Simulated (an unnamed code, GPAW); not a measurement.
# Polarising Y2NOS MXene monolayer with a field along the normal

The dipole of the cell at several fields, atoms fixed. What does the strongest field give, and what length does the slope stand for?

How it was computed: GPAW 26.7.0, plane waves (500 eV), PAW setups, PBE, 9×9 mesh, a dipole layer in the vacuum; geometry relaxed without an applied field with the unnamed code. The cell's area is 10.82 Å², and e/ε0 = 180.95 V Å.

The runs, one held back:

```
field (V/Å)  dipole (e Å)
       −0.2       −0.0005
       −0.1        0.0399
      −0.05        0.0600
       0.05        0.1004
        0.1        0.1206
        0.2        0.1610
        0.3             ?
```

To predict: What is the dipole at 0.3 V/Å?

Worked answer. A line through the 6 points has the slope α = 0.404 e Å per V/Å and the intercept p₀ = 0.0802 e Å (r.m.s. residual 2.8e−05). At 0.3 V/Å it gives p = 0.0802 + 0.404 × 0.3 = 0.2013 e Å; the run gives 0.2015 e Å, so the response stays linear to 0.1 % of the induced part. Dividing by ε0 and the area: α/(ε0 A) = 0.404 × 180.95 / 10.82 = 6.75 Å, against 5.54 Å between the outer nuclei.

Caveats: This is the electronic response alone; ions that move would add to it in polar layers. Spin-polarised runs started from parallel moments; another order may lie lower.

Wall times in the study that this comes from, which may hold more runs than are used here (PBE, spin-polarised, Y2SNO, 5 atoms), on shared hosts:

| program | run | k-mesh | cutoff | hardware | runs | wall time |
| --- | --- | --- | --- | --- | --- | --- |
| unnamed code | cell relaxation | 9×9×1 | 420 eV | 4 threads of AMD EPYC 9R14 (Zen 4) | 1 | 60 s |

[Logs are printed without paths, hosts, clocks, repeated set-up lines and the standing remarks that a program may print on its own settings, such as how far it seeks lower states.]
